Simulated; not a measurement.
Entries from a set of simulations; values are calculated unless marked as measured.

```
! title: Si2Pb: relaxing a made-up structure
! method: DFT, PBEsol, plane-wave PAW, files of the set soft_1, scalar-relativistic, no spin, cell and ions relaxed at zero pressure; PAW set soft_1 (and 1 further level or step)
! program: unnamed code
! settings of one run: cutoff 420 eV, 7×7×7 k-mesh, Fermi-Dirac occupations, smearing width 0.05 eV, PAW set soft 1
! cost: 2 runs, 77 s in all on 4 threads of Arm Neoverse V2, shared host (the runs of this entry)
! notes: Bands cross the Fermi level, so it is a metal or semimetal at this level. Spin-orbit coupling is left out, which can matter for elements this heavy.
! space group, relaxed: Cmcm
! conventional cell: a = 3.458, b = 20.458, c = 3.645 Å; α = 90.0°, β = 90.0°, γ = 90.0°
! volume per atom: 21.49 Å³ (guess 18.66)
CELL_PARAMETERS angstrom
1.72912 -10.22911 0.00000
1.72912 10.22911 0.00000
0.00000 0.00000 3.64506
ATOMIC_POSITIONS crystal
Pb 0.12208 0.87792 0.75000
Pb 0.87792 0.12208 0.25000
Si 0.46394 0.53606 0.75000
Si 0.53606 0.46394 0.25000
Si 0.75305 0.24695 0.75000
Si 0.24695 0.75305 0.25000
```

[Logs are printed without paths, hosts, clocks, repeated set-up lines and the standing remarks that a program may print on its own settings, such as how far it seeks lower states.]

[Hosts, paths, dates, database ids (printed as entryN), source tags and the programs' standing remarks are cut or masked in the printed files.]
